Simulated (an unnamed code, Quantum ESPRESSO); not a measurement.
# 2H-TiCl2, 1 layer in a field-effect set-up, part 3 of 7

Aim: where the induced charge goes and how the bands change when 2H-TiCl2, 1 layer is doped by a gate.

Quantum ESPRESSO 7.5; plane-wave DFT, PBEsol, GBRV ultrasoft pseudopotentials; geometry by the unnamed code with PAW datasets.

So far. Step 3 (SCF with pw.x: neutral sheet, no gate): The run needed 21 iterations to bring the estimated error under 1e-07 Ry.

## (6) Band structure: neutral sheet, no gate

A bands run reads the converged density and follows the path given under K_POINTS.

The input, g0.bands.in:

```
&control
  prefix = 'g0.bands'
  outdir = './out'
  pseudo_dir = './pseudo'
  calculation = 'bands'
  tefield = .true.
  dipfield = .true.
/
&system
  ibrav = 0
  nat = 3
  ntyp = 2
  ecutwfc = 40
  ecutrho = 200
  occupations = 'smearing'
  smearing = 'fd'
  degauss = 0.004
  edir = 3
  emaxpos = 0.217081
  eopreg = 0.01
  eamp = 0.0
  nbnd = 19
/
&electrons
  conv_thr = 1e-07
  mixing_beta = 0.4
  electron_maxstep = 120
  mixing_mode = 'local-TF'
/
ATOMIC_SPECIES
  Cl  35.4500  cl_pbesol_v1.4.uspp.F.UPF
  Ti  47.8670  ti_pbesol_v1.4.uspp.F.UPF
CELL_PARAMETERS angstrom
  3.27674852667764 0.00000000000000 0.00000000000000
  -1.63837426333882 2.83774746591607 0.00000000000000
  0.00000000000000 0.00000000000000 25.31856245310000
ATOMIC_POSITIONS crystal
  Cl  0.333333333333 0.666666666667 0.437464339022
  Ti  0.000000000000 -0.000000000000 0.499999983291
  Cl  0.333333333333 0.666666666667 0.562535677687
K_POINTS crystal_b
4
  0.0000000000 0.0000000000 0.0000000000 14
  0.5000000000 0.0000000000 0.0000000000 14
  0.3333333333 0.3333333333 0.0000000000 14
  0.0000000000 0.0000000000 0.0000000000 1
```

Started as:

```bash
> cp -r out/g0.save out/g0.bands.save
> cp out/g0.xml out/g0.bands.xml
> OMP_NUM_THREADS=1 mpirun -n 4 pw.x -nk 4 -in g0.bands.in > g0.bands.out
```

Output:

```text
[banner, memory and clock lines left out]
Program PWSCF v.7.5 starts

          URL

     Presently no symmetry can be used with electric field

     Atomic positions and unit cell read from directory:
     ./out/g0.bands.save/

     G-vector sticks info

     bravais-lattice index     =            0
     lattice parameter (alat)  =       6.1922  a.u.
     unit-cell volume          =    1588.7388 (a.u.)^3
     number of atoms/cell      =            3
     number of atomic types    =            2
     number of electrons       =        26.00
     number of Kohn-Sham states=           19
     kinetic-energy cutoff     =      40.0000  Ry
     charge density cutoff     =     200.0000  Ry
     Exchange-correlation= SLA  PW   PSX  PSC
                           (   1   4  10   8   0   0   0)

     celldm(1)=   6.192157  celldm(2)=   0.000000  celldm(3)=   0.000000
     celldm(4)=   0.000000  celldm(5)=   0.000000  celldm(6)=   0.000000

     crystal axes: (cart. coord. in units of alat)
               a(1) = (   1.000000   0.000000   0.000000 )
               a(2) = (  -0.500000   0.866025   0.000000 )
               a(3) = (   0.000000   0.000000   7.726733 )

     reciprocal axes: (cart. coord. in units 2 pi/alat)
               b(1) = (  1.000000  0.577350 -0.000000 )
               b(2) = (  0.000000  1.154701  0.000000 )
               b(3) = (  0.000000 -0.000000  0.129421 )

     PseudoPot. # 1 for Cl read from file:
     ./pseudo/cl_pbesol_v1.4.uspp.F.UPF
     Pseudo is Ultrasoft + core correction, Zval =  7.0
     Generated by new atomic code, or converted to UPF format
     Using radial grid of  909 points,  6 beta functions with:
                l(1) =   0
                l(2) =   0
                l(3) =   1
                l(4) =   1
                l(5) =   2
                l(6) =   2
     Q(r) pseudized with  8 coefficients,  rinner =    1.300   1.300   1.300
                                                       1.300   1.300

     PseudoPot. # 2 for Ti read from file:
     ./pseudo/ti_pbesol_v1.4.uspp.F.UPF
     Pseudo is Ultrasoft + core correction, Zval = 12.0
     Generated by new atomic code, or converted to UPF format
     Using radial grid of  851 points,  6 beta functions with:
                l(1) =   0
                l(2) =   0
                l(3) =   1
                l(4) =   1
                l(5) =   2
                l(6) =   2
     Q(r) pseudized with  6 coefficients,  rinner =    1.000   1.000   1.000
                                                       1.000   1.000

     atomic species   valence    mass     pseudopotential
     Cl                7.00    35.45000     Cl( 1.00)
     Ti               12.00    47.86700     Ti( 1.00)

     No symmetry found

   Cartesian axes

     site n.     atom                  positions (alat units)
         1        Cl     tau(   1) = (  -0.0000000   0.5773503   3.3801703  )
         2        Ti     tau(   2) = (   0.0000000   0.0000000   3.8633666  )
         3        Cl     tau(   3) = (  -0.0000000   0.5773503   4.3465632  )

     number of k points=    43  Fermi-Dirac smearing, width (Ry)=  0.0040
                       cart. coord. in units 2pi/alat
        k(    1) = (   0.0000000   0.0000000   0.0000000), wk =   0.0465116
        k(    2) = (   0.0357143   0.0206197   0.0000000), wk =   0.0465116
        k(    3) = (   0.0714286   0.0412393   0.0000000), wk =   0.0465116
        k(    4) = (   0.1071429   0.0618590   0.0000000), wk =   0.0465116
        k(    5) = (   0.1428571   0.0824786   0.0000000), wk =   0.0465116
        k(    6) = (   0.1785714   0.1030983   0.0000000), wk =   0.0465116
        k(    7) = (   0.2142857   0.1237179   0.0000000), wk =   0.0465116
        k(    8) = (   0.2500000   0.1443376   0.0000000), wk =   0.0465116
        k(    9) = (   0.2857143   0.1649572   0.0000000), wk =   0.0465116
        k(   10) = (   0.3214286   0.1855769   0.0000000), wk =   0.0465116
        k(   11) = (   0.3571429   0.2061965   0.0000000), wk =   0.0465116
        k(   12) = (   0.3928571   0.2268162   0.0000000), wk =   0.0465116
        k(   13) = (   0.4285714   0.2474358   0.0000000), wk =   0.0465116
        k(   14) = (   0.4642857   0.2680555   0.0000000), wk =   0.0465116
        k(   15) = (   0.5000000   0.2886751   0.0000000), wk =   0.0465116
        k(   16) = (   0.4880952   0.3092948   0.0000000), wk =   0.0465116
        k(   17) = (   0.4761905   0.3299144   0.0000000), wk =   0.0465116
        k(   18) = (   0.4642857   0.3505341   0.0000000), wk =   0.0465116
        k(   19) = (   0.4523810   0.3711537   0.0000000), wk =   0.0465116
        k(   20) = (   0.4404762   0.3917734   0.0000000), wk =   0.0465116
        k(   21) = (   0.4285714   0.4123930   0.0000000), wk =   0.0465116
        k(   22) = (   0.4166667   0.4330127   0.0000000), wk =   0.0465116
        k(   23) = (   0.4047619   0.4536324   0.0000000), wk =   0.0465116
        k(   24) = (   0.3928571   0.4742520   0.0000000), wk =   0.0465116
        k(   25) = (   0.3809524   0.4948717   0.0000000), wk =   0.0465116
        k(   26) = (   0.3690476   0.5154913   0.0000000), wk =   0.0465116
        k(   27) = (   0.3571429   0.5361110   0.0000000), wk =   0.0465116
        k(   28) = (   0.3452381   0.5567306   0.0000000), wk =   0.0465116
        k(   29) = (   0.3333333   0.5773503   0.0000000), wk =   0.0465116
        k(   30) = (   0.3095238   0.5361110   0.0000000), wk =   0.0465116
        k(   31) = (   0.2857143   0.4948717   0.0000000), wk =   0.0465116
        k(   32) = (   0.2619048   0.4536324   0.0000000), wk =   0.0465116
        k(   33) = (   0.2380952   0.4123930   0.0000000), wk =   0.0465116
        k(   34) = (   0.2142857   0.3711537   0.0000000), wk =   0.0465116
        k(   35) = (   0.1904762   0.3299144   0.0000000), wk =   0.0465116
        k(   36) = (   0.1666667   0.2886751   0.0000000), wk =   0.0465116
        k(   37) = (   0.1428571   0.2474358   0.0000000), wk =   0.0465116
        k(   38) = (   0.1190476   0.2061965   0.0000000), wk =   0.0465116
        k(   39) = (   0.0952381   0.1649572   0.0000000), wk =   0.0465116
        k(   40) = (   0.0714286   0.1237179   0.0000000), wk =   0.0465116
        k(   41) = (   0.0476190   0.0824786   0.0000000), wk =   0.0465116
        k(   42) = (   0.0238095   0.0412393   0.0000000), wk =   0.0465116
        k(   43) = (   0.0000000   0.0000000   0.0000000), wk =   0.0465116

     Dense  grid:    75695 G-vectors     FFT dimensions: (  27,  27, 216)

     Smooth grid:    54385 G-vectors     FFT dimensions: (  25,  25, 200)

     The potential is recalculated from file :
     ./out/g0.bands.save/charge-density

[...]
k = 0.3571 0.2062 0.0000 (  6789 PWs)   bands (ev):

   -58.3581 -34.8192 -34.7940 -34.6687 -18.0948 -17.7858  -7.9564  -7.3531
    -7.3081  -5.7056  -5.6208  -5.3094  -1.8989   0.4269   0.4957   0.6796
     0.9308   4.2003   4.4059

          k = 0.3929 0.2268 0.0000 (  6793 PWs)   bands (ev):

   -58.3564 -34.8156 -34.8095 -34.6722 -18.0087 -17.7352  -8.1724  -7.5532
    -7.2258  -5.7793  -5.6166  -5.3284  -1.9373   0.5493   0.5879   0.7651
     0.9789   4.0865   4.4654

          k = 0.4286 0.2474 0.0000 (  6800 PWs)   bands (ev):

   -58.3552 -34.8211 -34.8129 -34.6749 -17.9424 -17.6963  -8.3344  -7.7022
    -7.1633  -5.8334  -5.6121  -5.3432  -1.9584   0.6547   0.6626   0.8313
     1.0128   3.8599   4.5902

          k = 0.4643 0.2681 0.0000 (  6798 PWs)   bands (ev):

   -58.3544 -34.8283 -34.8112 -34.6765 -17.9005 -17.6718  -8.4345  -7.7941
    -7.1247  -5.8664  -5.6087  -5.3525  -1.9678   0.7113   0.7279   0.8732
     1.0328   3.6988   4.6642

          k = 0.5000 0.2887 0.0000 (  6792 PWs)   bands (ev):

   -58.3541 -34.8307 -34.8106 -34.6770 -17.8861 -17.6634  -8.4683  -7.8252
    -7.1117  -5.8775  -5.6075  -5.3557  -1.9703   0.7283   0.7544   0.8875
     1.0394   3.6410   4.6884

          k = 0.4881 0.3093 0.0000 (  6804 PWs)   bands (ev):

   -58.3541 -34.8304 -34.8106 -34.6777 -17.8848 -17.6625  -8.4624  -7.8228
    -7.1106  -5.8894  -5.6066  -5.3770  -1.9588   0.7057   0.7743   0.8945
     1.0334   3.6469   4.7110

          k = 0.4762 0.3299 0.0000 (  6804 PWs)   bands (ev):

   -58.3540 -34.8294 -34.8104 -34.6798 -17.8807 -17.6597  -8.4448  -7.8157
    -7.1072  -5.9239  -5.6046  -5.4393  -1.9254   0.6707   0.8010   0.9149
     1.0161   3.6643   4.7777

          k = 0.4643 0.3505 0.0000 (  6804 PWs)   bands (ev):

   -58.3539 -34.8276 -34.8101 -34.6832 -17.8740 -17.6552  -8.4156  -7.8042
    -7.1017  -5.9780  -5.6028  -5.5385  -1.8726   0.6315   0.8264   0.9469
     0.9894   3.6928   4.8856

          k = 0.4524 0.3712 0.0000 (  6812 PWs)   bands (ev):

   -58.3537 -34.8253 -34.8097 -34.6878 -17.8650 -17.6492  -8.3750  -7.7884
    -7.0943  -6.0481  -5.6687  -5.6020  -1.8041   0.5885   0.8503   0.9537
     0.9907   3.7314   5.0291

          k = 0.4405 0.3918 0.0000 (  6800 PWs)   bands (ev):

   -58.3535 -34.8223 -34.8092 -34.6935 -17.8541 -17.6418  -8.3233  -7.7691
    -7.0854  -6.1303  -5.8231  -5.6026  -1.7237   0.5418   0.8729   0.9159
     1.0392   3.7793   5.1992

          k = 0.4286 0.4124 0.0000 (  6786 PWs)   bands (ev):

   -58.3532 -34.8187 -34.8086 -34.7001 -17.8415 -17.6334  -8.2608  -7.7467
    -7.0752  -6.2207  -5.9951  -5.6047  -1.6353   0.4915   0.8763   0.8944
     1.0921   3.8355   5.3806

          k = 0.4167 0.4330 0.0000 (  6796 PWs)   bands (ev):

   -58.3529 -34.8146 -34.8080 -34.7076 -17.8278 -17.6243  -8.1880  -7.7224
    -7.0642  -6.3151  -6.1783  -5.6079  -1.5421   0.4382   0.8377   0.9151
     1.1458   3.8988   5.5445

          k = 0.4048 0.4536 0.0000 (  6770 PWs)   bands (ev):

   -58.3526 -34.8100 -34.8074 -34.7156 -17.8137 -17.6149  -8.1055  -7.6972
    -7.0531  -6.4091  -6.3670  -5.6119  -1.4475   0.3829   0.8023   0.9348
     1.1976   3.9677   5.6350

          k = 0.3929 0.4743 0.0000 (  6762 PWs)   bands (ev):

   -58.3523 -34.8068 -34.8050 -34.7239 -17.7997 -17.6056  -8.0139  -7.6726
    -7.0425  -6.5559  -6.4980  -5.6164  -1.3549   0.3271   0.7716   0.9536
     1.2448   4.0401   5.6005

          k = 0.3810 0.4949 0.0000 (  6776 PWs)   bands (ev):

   -58.3521 -34.8062 -34.7998 -34.7322 -17.7865 -17.5970  -7.9143  -7.6504
    -7.0337  -6.7394  -6.5778  -5.6210  -1.2684   0.2735   0.7466   0.9710
     1.2855   4.1129   5.4790

          k = 0.3690 0.5155 0.0000 (  6778 PWs)   bands (ev):

   -58.3519 -34.8057 -34.7945 -34.7402 -17.7750 -17.5894  -7.8081  -7.6324
    -7.0323  -6.9080  -6.6439  -5.6252  -1.1927   0.2254   0.7277   0.9862
     1.3181   4.1813   5.3373

          k = 0.3571 0.5361 0.0000 (  6768 PWs)   bands (ev):

   -58.3517 -34.8053 -34.7895 -34.7473 -17.7658 -17.5835  -7.6985  -7.6200
    -7.1005  -6.9946  -6.6927  -5.6288  -1.1331   0.1872   0.7150   0.9985
     1.3417   4.2384   5.2145

          k = 0.3452 0.5567 0.0000 (  6780 PWs)   bands (ev):

   -58.3516 -34.8051 -34.7856 -34.7525 -17.7597 -17.5796  -7.6136  -7.5951
    -7.2270  -6.9992  -6.7221  -5.6311  -1.0949   0.1628   0.7081   1.0066
     1.3558   4.2755   5.1334

          k = 0.3333 0.5774 0.0000 (  6762 PWs)   bands (ev):

   -58.3515 -34.8050 -34.7841 -34.7545 -17.7575 -17.5782  -7.6120  -7.5406
    -7.2916  -6.9987  -6.7317  -5.6320  -1.0818   0.1546   0.7060   1.0095
     1.3605   4.2874   5.1060

          k = 0.3095 0.5361 0.0000 (  6774 PWs)   bands (ev):

   -58.3517 -34.8054 -34.7884 -34.7480 -17.7675 -17.5845  -7.6754  -7.6113
    -7.1179  -6.9994  -6.6984  -5.6279  -1.1296   0.1797   0.7113   0.9970
     1.3435   4.2651   5.1927

          k = 0.2857 0.4949 0.0000 (  6780 PWs)   bands (ev):

   -58.3523 -34.8067 -34.7940 -34.7353 -17.8002 -17.6048  -7.8117  -7.5898
    -7.0459  -6.8216  -6.6148  -5.6142  -1.2452   0.2196   0.7173   0.9616
     1.2986   4.2669   5.3646

          k = 0.2619 0.4536 0.0000 (  6768 PWs)   bands (ev):

   -58.3534 -34.8091 -34.7956 -34.7212 -17.8578 -17.6402  -7.8673  -7.5240
    -7.0932  -6.5359  -6.5015  -5.5901  -1.3828   0.2246   0.7078   0.9102
     1.2369   4.3393   5.4370

          k = 0.2381 0.4124 0.0000 (  6788 PWs)   bands (ev):

   -58.3550 -34.8125 -34.7917 -34.7071 -17.9399 -17.6902  -7.8339  -7.4019
    -7.1685  -6.3721  -6.2525  -5.5555  -1.5074   0.1780   0.6695   0.8428
     1.1671   4.4732   5.1562

          k = 0.2143 0.3712 0.0000 (  6776 PWs)   bands (ev):

   -58.3570 -34.8168 -34.7821 -34.6936 -18.0434 -17.7526  -7.7135  -7.2684
    -7.2213  -6.2346  -5.9868  -5.5110  -1.5966   0.0978   0.6004   0.7491
     1.0896   4.6265   4.6982

          k = 0.1905 0.3299 0.0000 (  6796 PWs)   bands (ev):

   -58.3594 -34.8220 -34.7672 -34.6811 -18.1628 -17.8241  -7.5252  -7.3768
    -6.9872  -6.0945  -5.7511  -5.4561  -1.6386   0.0108   0.5098   0.6243
     0.9977   4.2275   4.4426

          k = 0.1667 0.2887 0.0000 (  6784 PWs)   bands (ev):

   -58.3620 -34.8277 -34.7481 -34.6699 -18.2911 -17.9006  -7.5499  -7.2174
    -6.7124  -5.9560  -5.5554  -5.3883  -1.6308  -0.0634   0.4117   0.4768
     0.8865   3.7898   4.0026

          k = 0.1429 0.2474 0.0000 (  6798 PWs)   bands (ev):

   -58.3647 -34.8337 -34.7262 -34.6600 -18.4209 -17.9777  -7.6937  -6.8898
    -6.4203  -5.8183  -5.4049  -5.3034  -1.5794  -0.1152   0.3185   0.3238
     0.7574   3.3936   3.6128

          k = 0.1190 0.2062 0.0000 (  6768 PWs)   bands (ev):

   -58.3674 -34.8396 -34.7032 -34.6516 -18.5446 -18.0511  -7.8396  -6.5202
    -6.1552  -5.6619  -5.2990  -5.1996  -1.4994  -0.1423   0.1843   0.2405
     0.6177   3.0398   3.2774

          k = 0.0952 0.1650 0.0000 (  6769 PWs)   bands (ev):

   -58.3699 -34.8450 -34.6809 -34.6448 -18.6556 -18.1167  -7.9748  -6.1357
    -5.9759  -5.4507  -5.2317  -5.0829  -1.4121  -0.1467   0.0740   0.1851
     0.4785   2.7209   2.9986

          k = 0.0714 0.1237 0.0000 (  6787 PWs)   bands (ev):

   -58.3720 -34.8496 -34.6613 -34.6395 -18.7481 -18.1713  -8.0899  -5.8854
    -5.7676  -5.2031  -5.1935  -4.9670  -1.3386  -0.1317   0.0001   0.1561
     0.3522   2.4244   2.7779

          k = 0.0476 0.0825 0.0000 (  6809 PWs)   bands (ev):

   -58.3737 -34.8532 -34.6459 -34.6357 -18.8174 -18.2122  -8.1776  -5.8431
    -5.4549  -5.1747  -4.9811  -4.8681  -1.2910  -0.1039  -0.0409   0.1509
     0.2513   2.1552   2.6167

          k = 0.0238 0.0412 0.0000 (  6817 PWs)   bands (ev):

   -58.3747 -34.8554 -34.6361 -34.6335 -18.8604 -18.2375  -8.2324  -5.8243
    -5.2413  -5.1669  -4.8308  -4.8014  -1.2679  -0.0762  -0.0594   0.1584
     0.1860   1.9570   2.5088

          k = 0.0000 0.0000 0.0000 (  6817 PWs)   bands (ev):

   -58.3750 -34.8561 -34.6327 -34.6327 -18.8749 -18.2461  -8.2510  -5.8190
    -5.1650  -5.1650  -4.7778  -4.7778  -1.2616  -0.0645  -0.0645   0.1634
     0.1634   1.8833   2.4716

     XML data file, pseudopotentials, collected wavefunctions

[key lines of the parts left out:]
Dipole field         -0.0000 Ry au,
```

This step gave:

```
valence top, on the run's zero       : -1.082 eV
conduction bottom, on the run's zero : -0.1467 eV
gap by band count                    : 0.9352 eV
```

Band numbers count within the set of bands kept for display. Electronic bands along the path, in eV, zero at the highest filled level of the SCF mesh; v1 is the highest filled band, c1 the lowest empty one:

```tsv
point	v4	v3	v2	v1	c1	c2	c3	c4
Γ	-4.09	-3.70	-3.70	-0.18	1.01	1.01	1.24	1.24
halfway	-4.52	-4.31	-4.16	-0.59	1.14	1.28	1.46	1.78
M	-4.80	-4.53	-4.28	-0.89	1.81	1.83	1.96	2.12
halfway	-5.24	-5.10	-4.53	-0.47	1.52	1.91	1.99	2.22
K	-5.92	-5.65	-4.55	0.00	1.23	1.78	2.09	2.44
halfway	-4.88	-4.48	-4.31	-0.55	1.01	1.49	1.55	1.96
Γ	-4.09	-3.70	-3.70	-0.18	1.01	1.01	1.24	1.24
```

Along this path the valence top lies at K and the conduction bottom between K and Γ.

(Continued in part 4 of 7.)

[Logs are printed without paths, hosts, clocks, repeated set-up lines and the standing remarks that a program may print on its own settings, such as how far it seeks lower states.]

[Hosts, paths, dates, database ids (printed as entryN), source tags and the programs' standing remarks are cut or masked in the printed files.]

[Maps of the electrostatic potential energy from the unnamed code leave out the sawtooth potential of an applied field or a dipole correction, so their vacuum need not be flat; planar profiles and work functions include it.]
